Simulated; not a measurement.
# Simulated STM of Cr monolayer on Co(0001), started ferromagnetic, part 3 of 4

Wanted: filled- and empty-state images of Cr monolayer on Co(0001), started ferromagnetic.

Plane-wave DFT, PBE, built-in PAW (the session's first sound run).

So far, work function, upper face (eV): step 2 (relaxation) 5.26.

## 3. Images and spectra (continued)

Level of this step: plane-wave DFT, PBE, built-in PAW; Tersoff-Hamann images.

Band density in the ca plane at fractional y = 0.000, with atoms of Co and Cr within 0.2 Å of it.

Values in units of 1e-1 Å⁻³, 7 rows by 16 columns, each cell a mean:
```
0.5 1.8 0.1 0.1 0.4 1.5 0.1 0.1 0.4 1.1 0.2 0.0 0.0 0.0 0.0 0.0
0.1 0.1 0.1 0.3 0.1 0.1 0.1 0.3 0.1 0.2 0.1 0.0 0.0 0.0 0.0 0.0
0.3 0.8 0.1 0.1 0.2 0.7 0.1 0.1 0.3 0.7 0.2 0.0 0.0 0.0 0.0 0.0
1.0 4.2 0.0 0.0 0.6 3.7 0.1 0.0 0.8 2.1 0.2 0.0 0.0 0.0 0.0 0.0
0.2 0.3 0.1 0.2 0.1 0.2 0.1 0.2 0.1 0.4 0.1 0.0 0.0 0.0 0.0 0.0
0.1 0.2 0.1 0.2 0.1 0.1 0.1 0.2 0.1 0.2 0.1 0.0 0.0 0.0 0.0 0.0
0.8 3.4 0.1 0.0 0.5 2.9 0.1 0.0 0.7 1.8 0.2 0.0 0.0 0.0 0.0 0.0
```
Columns run along c (16.0 Å, from fractional 0.30 to 0.94 of the cell), rows up along a (5.0 Å). Atoms in or near the plane, at fractional coordinates: Co at (0.34, 0.00), Co at (0.34, 0.50), Co at (0.50, 0.00), Co at (0.50, 0.50), Cr at (0.66, 0.00), Cr at (0.66, 0.50).

Band density in the ca plane at fractional y = 0.000, with atoms of Co and Cr within 0.2 Å of it.

Ten steps, logarithmic in the rise over the least value, from '0' (0.0 Å⁻³) to '9' (5.0 Å⁻³), each cell a mean:
```
13786200000136863100001367631100000000000000
12343111111113431011211234321100000000000000
11111012331001110013321112221100000000000000
11111012331001110013321112221100000000000000
12343111111113431011111234321100000000000000
13786200000136863100001367631100000000000000
13896200000138973100001478631100000000000000
13564200110125652101111356531100000000000000
11222111221112221012211123321100000000000000
01111012332001110013321112221100000000000000
11222111221112221012211123321100000000000000
13564200110125652101111356531100000000000000
13896200000138973100001478631100000000000000
```
Columns run along c (16.0 Å, from fractional 0.30 to 0.94 of the cell), rows up along a (5.0 Å). Atoms in or near the plane, at fractional coordinates: Co at (0.34, 0.00), Co at (0.34, 0.50), Co at (0.50, 0.00), Co at (0.50, 0.50), Cr at (0.66, 0.00), Cr at (0.66, 0.50).

By hand: a state at energy E under a flat barrier decays with κ = 0.512 √(barrier in eV) Å⁻¹. For the window at +0.3 V the mean barrier is 5.29 − (+0.15) = 5.14 eV, so κ = 1.16 Å⁻¹ for states at the zone centre; the fit gives 1.21 Å⁻¹. It is larger, as for states with momentum along the surface, which decay faster.

Over the biases and setpoints the corrugation runs from 6.1e-4 to 0.065 Å.

## 4. Another functional: hamiltonian.xc = "lda"

This step: plane-wave DFT, LDA, built-in PAW; Tersoff-Hamann images, but for the change named below.

The geometry is kept and the functional is LDA; other changes against the main runs: but for the change named below files.

input.yaml

```yaml
crystal:
  lattice:
    - [5.02, 0.0, 0.0]
    - [1.255, 2.1737237635, 0.0]
    - [0.0, 0.0, 25.14244]
  atoms:
    - { symbol: Co, position: [0.0, 0.0, 0.3380737908], spin: 1.7 }
    - { symbol: Co, position: [0.5, 0.0, 0.3380737908], spin: 1.7 }
    - { symbol: Co, position: [0.33333333, 0.66666667, 0.4190368954], spin: 1.7 }
    - { symbol: Co, position: [0.83333333, 0.66666667, 0.4190368954], spin: 1.7 }
    - { symbol: Co, position: [-0.0004640746, 0.0007428473, 0.4986521984], spin: 1.7 }
    - { symbol: Co, position: [0.4995359254, 0.0007428473, 0.4986521984], spin: 1.7 }
    - { symbol: Co, position: [0.3331208563, 0.6671104639, 0.579656039], spin: 1.7 }
    - { symbol: Co, position: [0.8331208563, 0.6671104639, 0.579656039], spin: 1.7 }
    - { symbol: Cr, position: [-0.0001839994, 0.0004150836, 0.6566690069], spin: 3.0 }
    - { symbol: Cr, position: [0.4998160006, 0.0004150836, 0.6566690069], spin: 3.0 }
magnetization:
  spin_polarized: true
kpoints:
  mp_grid: { grid: [18, 30, 1] }
hamiltonian:
  xc: lda
scf:
  occupations: { method: fermi_dirac, width: 0.05 }
  convergence: { dr2_threshold: 1.0e-09 }
  n_extra_bands: 22
efield:
  axis: 3
  dipole_correction: true
  ramp_position: 0.97
  ramp_width: 0.06
output:
  band_densities: [{ e_range: [-1.0, 0] }, { e_range: [0, 1.0] }]
  write_potential: true
  write_density: true
  volumetric_format: npy
```

Started as:

```bash
> dft run input.yaml --threads 4 --pin off --max-ram 12288MiB --backend cpu --events-out ev --progress --plain --runs-dir out
```

Numbers of over 12 decimals in the logs are rounded to 6 here.

What it wrote:

```text
[...]
Crystal: 10 atoms, lattice volume = 274.357 Å³
Basis set: ecut = 420 eV, 5391 PW (Γ)
Bands: 104, of which v1, the nominal top of the filled ones, is band 82 counted from 1 (81 counted from 0)
Symmetry: 2 space group operations
k-points: 272 of 540 (time reversal used)
[...]
Starting moments: Σ|m| = 19.6 μB on 10 of 10 sites
[...]
SCF iter   1: F=—  HF=-47145.291236 eV  |F-HF|=—  |Δ(HF+E_count)|=         —  Δρ=1.09e-1 (↑1.09e-1 ↓5.86e-2)  dr2=4.90e1  dr2_m=1.37e1  M=12.199 μB ∫|m|=12.590 μB  β_m=0.79  ethr=3.10e-3  p=0.000 e·Å  D=1.18e-6 V/Å  ΔV_dip=-0.00 eV  dr2_dipole=5.65e0  V_vac-E_F(+/−)=7.53/7.53 eV  ⟨swp⟩=9.2  Hψ=278673  notcnv=0  defer=286
[...]
SCF iter  21: F=-47143.015116 eV  HF=-47143.015116 eV  |F-HF|=5.09e-11  |Δ(HF+E_count)|=  1.82e-10  Δρ=4.98e-8 (↑3.33e-8 ↓4.98e-8)  dr2=2.49e-11  dr2_m=4.86e-13  M=10.758 μB ∫|m|=12.513 μB  ethr=1.00e-12  p=-0.013 e·Å  D=-8.75e-3 V/Å  ΔV_dip=0.22 eV  dr2_dipole=5.31e-12  V_vac-E_F(+/−)=5.57/5.35 eV  ⟨swp⟩=1.4  Hψ=118970  notcnv=0
SCF 1 converged in 21 iterations: F = -47143.015116 eV  dr2 = 2.49e-11
[...]
SCF converged after 21 iterations
an eigenvalue changed by more than its tolerance at an iteration that met the thresholds in force, so the SCF went on 1 time: the last check found none over its tolerance
Magnetization: 10.7579 μB (87.3789 up, 76.6211 down)
Absolute magnetization: 12.5153 μB (∫|ρ↑−ρ↓|, with the PAW one-centre terms)
[...]
Per-site moments (μB) at R_I (Å): [(1.755363, 1.030734), (1.755363, 1.030734), (1.677278, 1.018988), (1.677278, 1.018988), (1.586158, 1.018988), (1.586158, 1.018988), (0.751932, 0.997611), (0.751932, 0.997611), (-0.211415, 0.997611), (-0.211415, 0.997611)]
Free energy (F): -47143.015116 eV
[...]
Internal energy: -47142.917656 eV  (E = F + TS)
E sigma→0 (E₀):  -47142.966386 eV
Entropy (-TS):   -0.097460 eV (-9.746 meV/atom)
Fermi energy:    4.194133 eV
Dipole field:    D = -0.008755 V/Å  (p = -0.013275 e·Å, saw-weighted, corrected)
Work function:   Φ+ = 5.5662 eV   Φ− = 5.3461 eV
[...]
--- Band table (eV; the first three rows and the last of 544) ---
  k-point 0 ↑: bands = [... 78 lower, 3.2408, 3.3974, 3.4003, 3.4217, 3.6004, 3.6930, 3.7643, 3.7743, ... 18 higher]
  k-point 1 ↑: bands = [... 78 lower, 3.2509, 3.3900, 3.4029, 3.4117, 3.5437, 3.6153, 3.7222, 3.8026, ... 18 higher]
  k-point 2 ↑: bands = [... 78 lower, 3.2461, 3.3588, 3.3914, 3.4169, 3.4511, 3.5365, 3.6558, 3.7989, ... 18 higher]
  k-point 271 ↓: bands = [... 78 lower, 4.6156, 4.6156, 4.8193, 4.8193, 5.1234, 5.1234, 5.3054, 5.3054, ... 18 higher]
--- Band densities, each state counted as filled ---
  window                                       electrons  max residual (eV)  cut levels
  e_range: [-1, 0]                  9.664815 + 11.859259             4.0e-6           0
  e_range: [0, 1]                   3.740741 + 10.277778             5.0e-4           0
```

It took 25 min on 4 threads of Arm Neoverse V1, shared host; peak memory 8.6 GiB; 1.6 h of CPU time.

Numbers from this step:

```
energy at zero smearing        : -47142.9664 eV
total moment                   : 10.76 μB
work function, upper face      : 5.566 eV
work function, lower face      : 5.346 eV
dipole along the normal        : -0.01327 e·Å
decay constant at -1 V         : 1.253 Å⁻¹
decay constant at +1 V         : 1.257 Å⁻¹
step between the vacuum levels : 0.2201 eV
```

Tip height over the top atom over a1 and a2. Constant current at the density 1.152e-03 e/Å^3, sample bias -1 V.

Values in Å, 12 rows by 16 columns, each cell a mean:
```
2.989 2.990 2.996 3.001 3.005 3.004 2.999 2.993 2.989 2.990 2.996 3.001 3.005 3.004 2.999 2.993
2.991 2.991 2.996 3.001 3.005 3.006 3.002 2.996 2.991 2.991 2.996 3.001 3.005 3.006 3.002 2.996
2.995 2.994 2.997 3.001 3.006 3.007 3.005 3.001 2.995 2.994 2.997 3.001 3.006 3.007 3.005 3.001
2.999 2.997 2.998 3.002 3.006 3.008 3.007 3.004 2.999 2.997 2.998 3.002 3.006 3.008 3.007 3.004
3.002 3.000 3.000 3.002 3.005 3.007 3.007 3.006 3.002 3.000 3.000 3.002 3.005 3.007 3.007 3.006
3.004 3.002 3.002 3.002 3.004 3.005 3.006 3.005 3.004 3.002 3.002 3.002 3.004 3.005 3.006 3.005
3.003 3.003 3.003 3.003 3.003 3.003 3.003 3.003 3.003 3.003 3.003 3.003 3.003 3.003 3.003 3.003
3.001 3.002 3.003 3.003 3.002 3.001 3.000 3.000 3.001 3.002 3.003 3.003 3.002 3.001 3.000 3.000
2.997 3.000 3.002 3.003 3.002 2.999 2.997 2.995 2.997 3.000 3.002 3.003 3.002 2.999 2.997 2.995
2.993 2.997 3.001 3.003 3.002 2.999 2.994 2.992 2.993 2.997 3.001 3.003 3.002 2.999 2.994 2.992
2.990 2.993 2.999 3.002 3.002 3.000 2.994 2.990 2.990 2.993 2.999 3.002 3.002 3.000 2.994 2.990
2.988 2.991 2.997 3.002 3.003 3.001 2.996 2.990 2.988 2.991 2.997 3.002 3.003 3.001 2.996 2.990
```
Columns: a1 from 0 to 0.944; rows upwards: a2 from 0 to 0.944.

Tip height over the top atom over a1 and a2. Constant current at the density 1.210e-03 e/Å^3, sample bias -1 V, tip polarisation 0.4 along the up spin.

Values in Å, 12 rows by 16 columns, each cell a mean:
```
2.989 2.991 2.996 3.001 3.004 3.003 2.999 2.993 2.989 2.991 2.996 3.001 3.004 3.003 2.999 2.993
2.991 2.991 2.996 3.001 3.005 3.005 3.001 2.996 2.991 2.991 2.996 3.001 3.005 3.005 3.001 2.996
2.996 2.994 2.997 3.001 3.005 3.006 3.004 3.000 2.996 2.994 2.997 3.001 3.005 3.006 3.004 3.000
2.999 2.997 2.998 3.001 3.005 3.007 3.006 3.003 2.999 2.997 2.998 3.001 3.005 3.007 3.006 3.003
3.002 3.000 3.000 3.002 3.004 3.006 3.007 3.005 3.002 3.000 3.000 3.002 3.004 3.006 3.007 3.005
3.004 3.002 3.002 3.002 3.004 3.005 3.005 3.005 3.004 3.002 3.002 3.002 3.004 3.005 3.005 3.005
3.003 3.003 3.003 3.003 3.003 3.003 3.002 3.002 3.003 3.003 3.003 3.003 3.003 3.003 3.002 3.002
3.001 3.002 3.003 3.004 3.002 3.001 3.000 3.000 3.001 3.002 3.003 3.004 3.002 3.001 3.000 3.000
2.997 3.000 3.002 3.003 3.002 2.999 2.997 2.995 2.997 3.000 3.002 3.003 3.002 2.999 2.997 2.995
2.993 2.997 3.001 3.003 3.002 2.999 2.994 2.992 2.993 2.997 3.001 3.003 3.002 2.999 2.994 2.992
2.990 2.993 2.999 3.002 3.003 3.000 2.994 2.990 2.990 2.993 2.999 3.002 3.003 3.000 2.994 2.990
2.989 2.991 2.997 3.002 3.003 3.001 2.996 2.990 2.989 2.991 2.997 3.002 3.003 3.001 2.996 2.990
```
Columns: a1 from 0 to 0.944; rows upwards: a2 from 0 to 0.944.

Tip height over the top atom over a1 and a2. Constant current at the density 5.104e-04 e/Å^3, sample bias +1 V.

Ten even steps from '_' (2.975 Å) to '@' (3.028 Å):
```
@@@@##==::::--**%%@@@@##==::::--**%%
@@@@##++::..::++##@@@@##++::..::++##
%%%%##++::....--**%%%%##++::....--**
######++::____::++######++::____::++
++****==::____..--++****==::____..--
==****==::______::==****==::______::
--==++==::..____..--==++==::..____..
--======--..____..--======--..____..
::--------::......::--------::......
------------::::::------------::::::
------------------------------------
====------====++++====------====++++
++==------==++****++==------==++****
##**==----==**######**==----==**####
%%**++----==**##%%%%**++----==**##%%
@@##**==--==**##@@@@##**==--==**##@@
@@%%**==----++##@@@@%%**==----++##@@
@@@@##==----==##@@@@@@##==----==##@@
```
Columns: a1 from 0 to 0.944; rows upwards: a2 from 0 to 0.944.

Tip height over the top atom over a1 and a2. Constant current at the density 4.782e-04 e/Å^3, sample bias +1 V, tip polarisation 0.4 along the up spin.

Ten even steps from '0' (2.972 Å) to '9' (3.031 Å):
```
997422368997422368
997521257997521257
887521136887521136
777520025777520025
576420013576420013
455420002455420002
345421001345421001
344431001344431001
233332112233332112
333333222333333222
333333333333333333
443334455443334455
543334566543334566
754334677754334677
875334678875334678
975434689975434689
986433579986433579
997423479997423479
```
Columns: a1 from 0 to 0.944; rows upwards: a2 from 0 to 0.944.

Site moment by atom:

| atom | site moment (μB) |
| --- | --- |
| Co1 | 1.76 |
| Co2 | 1.76 |
| Co3 | 1.68 |
| Co4 | 1.68 |
| Co5 | 1.59 |
| Co6 | 1.59 |
| Co7 | 0.75 |
| Co8 | 0.75 |
| Cr9 | -0.21 |
| Cr10 | -0.21 |

The work function comes to 5.57 eV, +0.28 eV from the first level.

## 5. Another functional: hamiltonian.xc = "rpbe"

This step: plane-wave DFT, RPBE, built-in PAW; Tersoff-Hamann images, but for the change named below.

The geometry is kept and the functional is RPBE; other changes against the main runs: but for the change named below files.

input.yaml: that of step 4 with these lines changed.

```diff
@@ -21,3 +21,3 @@
 hamiltonian:
-  xc: lda
+  xc: rpbe
 scf:
```

What it wrote:

```text
[...]
Crystal: 10 atoms, lattice volume = 274.357 Å³
Basis set: ecut = 420 eV, 5391 PW (Γ)
Bands: 104, of which v1, the nominal top of the filled ones, is band 82 counted from 1 (81 counted from 0)
Symmetry: 2 space group operations
k-points: 272 of 540 (time reversal used)
[...]
Starting moments: Σ|m| = 19.6 μB on 10 of 10 sites
[...]
SCF iter   1: F=—  HF=-47808.540550 eV  |F-HF|=—  |Δ(HF+E_count)|=         —  Δρ=9.56e-2 (↑9.56e-2 ↓5.40e-2)  dr2=4.86e1  dr2_m=1.08e1  M=13.738 μB ∫|m|=14.219 μB  β_m=1.00  ethr=3.10e-3  p=0.000 e·Å  D=1.18e-6 V/Å  ΔV_dip=-0.00 eV  dr2_dipole=6.05e0  V_vac-E_F(+/−)=7.09/7.09 eV  ⟨swp⟩=9.0  Hψ=274513  notcnv=0  defer=299
[...]
SCF iter  19: F=-47808.970122 eV  HF=-47808.970122 eV  |F-HF|=1.03e-9  |Δ(HF+E_count)|=  3.27e-10  Δρ=1.99e-7 (↑1.13e-7 ↓1.99e-7)  dr2=5.59e-10  dr2_m=1.70e-11  M=11.160 μB ∫|m|=13.927 μB  ethr=1.00e-12  p=-0.020 e·Å  D=-1.32e-2 V/Å  ΔV_dip=0.33 eV  dr2_dipole=1.70e-10  V_vac-E_F(+/−)=5.14/4.81 eV  ⟨swp⟩=10.5  Hψ=209573  notcnv=0
SCF 1 converged in 19 iterations: F = -47808.970122 eV  dr2 = 5.59e-10
[...]
SCF converged after 19 iterations
Magnetization: 11.1603 μB (87.5802 up, 76.4198 down)
Absolute magnetization: 13.9315 μB (∫|ρ↑−ρ↓|, with the PAW one-centre terms)
[...]
Per-site moments (μB) at R_I (Å): [(1.829492, 1.030734), (1.829492, 1.030734), (1.753001, 1.018988), (1.753001, 1.018988), (1.683125, 1.018988), (1.683125, 1.018988), (0.942768, 0.997611), (0.942768, 0.997611), (-0.314375, 0.997611), (-0.314375, 0.997611)]
Free energy (F): -47808.970122 eV
[...]
Internal energy: -47808.874609 eV  (E = F + TS)
E sigma→0 (E₀):  -47808.922366 eV
Entropy (-TS):   -0.095513 eV (-9.551 meV/atom)
Fermi energy:    4.717983 eV
Dipole field:    D = -0.013195 V/Å  (p = -0.020006 e·Å, saw-weighted, corrected)
Work function:   Φ+ = 5.1446 eV   Φ− = 4.8128 eV
[...]
--- Band table (eV; the first three rows and the last of 544) ---
  k-point 0 ↑: bands = [... 78 lower, 3.6709, 3.7353, 3.7387, 3.7504, 3.9295, 4.0243, 4.1062, 4.1779, ... 18 higher]
  k-point 1 ↑: bands = [... 78 lower, 3.6444, 3.7406, 3.7414, 3.8275, 3.8786, 3.9610, 4.0644, 4.1979, ... 18 higher]
  k-point 2 ↑: bands = [... 78 lower, 3.5958, 3.7143, 3.7403, 3.7541, 3.7901, 3.9966, 4.0108, 4.1627, ... 18 higher]
  k-point 271 ↓: bands = [... 78 lower, 5.1872, 5.1872, 5.3828, 5.3828, 5.6970, 5.6970, 5.8634, 5.8634, ... 18 higher]
--- Band densities, each state counted as filled ---
  window                                       electrons  max residual (eV)  cut levels
  e_range: [-1, 0]                  7.679630 + 11.687037             3.3e-6           0
  e_range: [0, 1]                    3.581481 + 9.822222             4.9e-4           0
```

Run time: 20 min. Hardware: 4 threads; peak memory 8.6 GiB.

Numbers from this step:

```
energy at zero smearing        : -47808.9224 eV
total moment                   : 11.16 μB
work function, upper face      : 5.145 eV
work function, lower face      : 4.813 eV
dipole along the normal        : -0.02001 e·Å
decay constant at -1 V         : 1.181 Å⁻¹
decay constant at +1 V         : 1.184 Å⁻¹
step between the vacuum levels : 0.3318 eV
```

Tip height over the top atom over a1 and a2. Constant current at the density 1.162e-03 e/Å^3, sample bias -1 V.

Ten even steps from '0' (2.983 Å) to '9' (3.011 Å):
```
003578641003578641
112578752112578752
213579864213579864
323579975323579975
434579986434579986
644679997644679997
765679998765679998
766678998766678998
777778888777778888
777777777777777777
777777666777777666
667776655667776655
467776544467776544
346776432346776432
235776421235776421
124676421124676421
014677520014677520
013677631013677631
```
Columns: a1 from 0 to 0.944; rows upwards: a2 from 0 to 0.944.

Tip height over the top atom over a1 and a2. Constant current at the density 1.241e-03 e/Å^3, sample bias -1 V, tip polarisation 0.4 along the up spin.

Values in Å, 12 rows by 16 columns, each cell a mean:
```
2.985 2.987 2.994 3.002 3.006 3.004 2.998 2.990 2.985 2.987 2.994 3.002 3.006 3.004 2.998 2.990
2.988 2.988 2.994 3.001 3.006 3.007 3.002 2.994 2.988 2.988 2.994 3.001 3.006 3.007 3.002 2.994
2.994 2.992 2.995 3.002 3.007 3.009 3.006 3.000 2.994 2.992 2.995 3.002 3.007 3.009 3.006 3.000
2.999 2.996 2.997 3.002 3.007 3.010 3.009 3.004 2.999 2.996 2.997 3.002 3.007 3.010 3.009 3.004
3.003 3.001 3.001 3.003 3.006 3.009 3.009 3.007 3.003 3.001 3.001 3.003 3.006 3.009 3.009 3.007
3.005 3.003 3.003 3.004 3.006 3.007 3.008 3.006 3.005 3.003 3.003 3.004 3.006 3.007 3.008 3.006
3.004 3.005 3.004 3.005 3.005 3.004 3.004 3.004 3.004 3.005 3.004 3.005 3.005 3.004 3.004 3.004
3.001 3.003 3.005 3.005 3.003 3.001 3.000 2.999 3.001 3.003 3.005 3.005 3.003 3.001 3.000 2.999
2.995 3.000 3.003 3.004 3.003 2.999 2.995 2.994 2.995 3.000 3.003 3.004 3.003 2.999 2.995 2.994
2.991 2.996 3.001 3.004 3.003 2.998 2.993 2.989 2.991 2.996 3.001 3.004 3.003 2.998 2.993 2.989
2.986 2.991 2.998 3.003 3.004 2.999 2.992 2.986 2.986 2.991 2.998 3.003 3.004 2.999 2.992 2.986
2.984 2.988 2.996 3.002 3.005 3.001 2.994 2.986 2.984 2.988 2.996 3.002 3.005 3.001 2.994 2.986
```
Columns: a1 from 0 to 0.944; rows upwards: a2 from 0 to 0.944.

Tip height over the top atom over a1 and a2. Constant current at the density 5.274e-04 e/Å^3, sample bias +1 V.

Ten even steps from '0' (2.978 Å) to '9' (3.023 Å):
```
997522368997522368
997521257997521257
887521136887521136
777520025777520025
576520013576520013
466420002466420002
355431001355431001
344431001344431001
334432111334432111
334433222334433222
333333333333333333
444344455444344455
554344566554344566
764445677764445677
875434678875434678
976434689976434689
986433579986433579
997433479997433479
```
Columns: a1 from 0 to 0.944; rows upwards: a2 from 0 to 0.944.

Tip height over the top atom over a1 and a2. Constant current at the density 4.891e-04 e/Å^3, sample bias +1 V, tip polarisation 0.4 along the up spin.

Ten even steps from '0' (2.975 Å) to '9' (3.026 Å):
```
997522368997522368
997521257997521257
887521136887521136
787520025787520025
676520013676520013
466420002466420002
355421002355421002
344431001344431001
234432112234432112
334433222334433222
333343333333343333
444344455444344455
654344566654344566
764445677764445677
875434678875434678
986434689986434689
986433579986433579
997433479997433479
```
Columns: a1 from 0 to 0.944; rows upwards: a2 from 0 to 0.944.

Site moment by atom:

| atom | site moment (μB) |
| --- | --- |
| Co1 | 1.83 |
| Co2 | 1.83 |
| Co3 | 1.75 |
| Co4 | 1.75 |
| Co5 | 1.68 |
| Co6 | 1.68 |
| Co7 | 0.94 |
| Co8 | 0.94 |
| Cr9 | -0.31 |
| Cr10 | -0.31 |

The work function comes to 5.14 eV, -0.14 eV from the first level.

[end of part 3 of 4]

[Logs are printed without paths, hosts, clocks, repeated set-up lines and the standing remarks that a program may print on its own settings, such as how far it seeks lower states.]

[Hosts, paths, dates, database ids (printed as entryN), source tags and the programs' standing remarks are cut or masked in the printed files.]
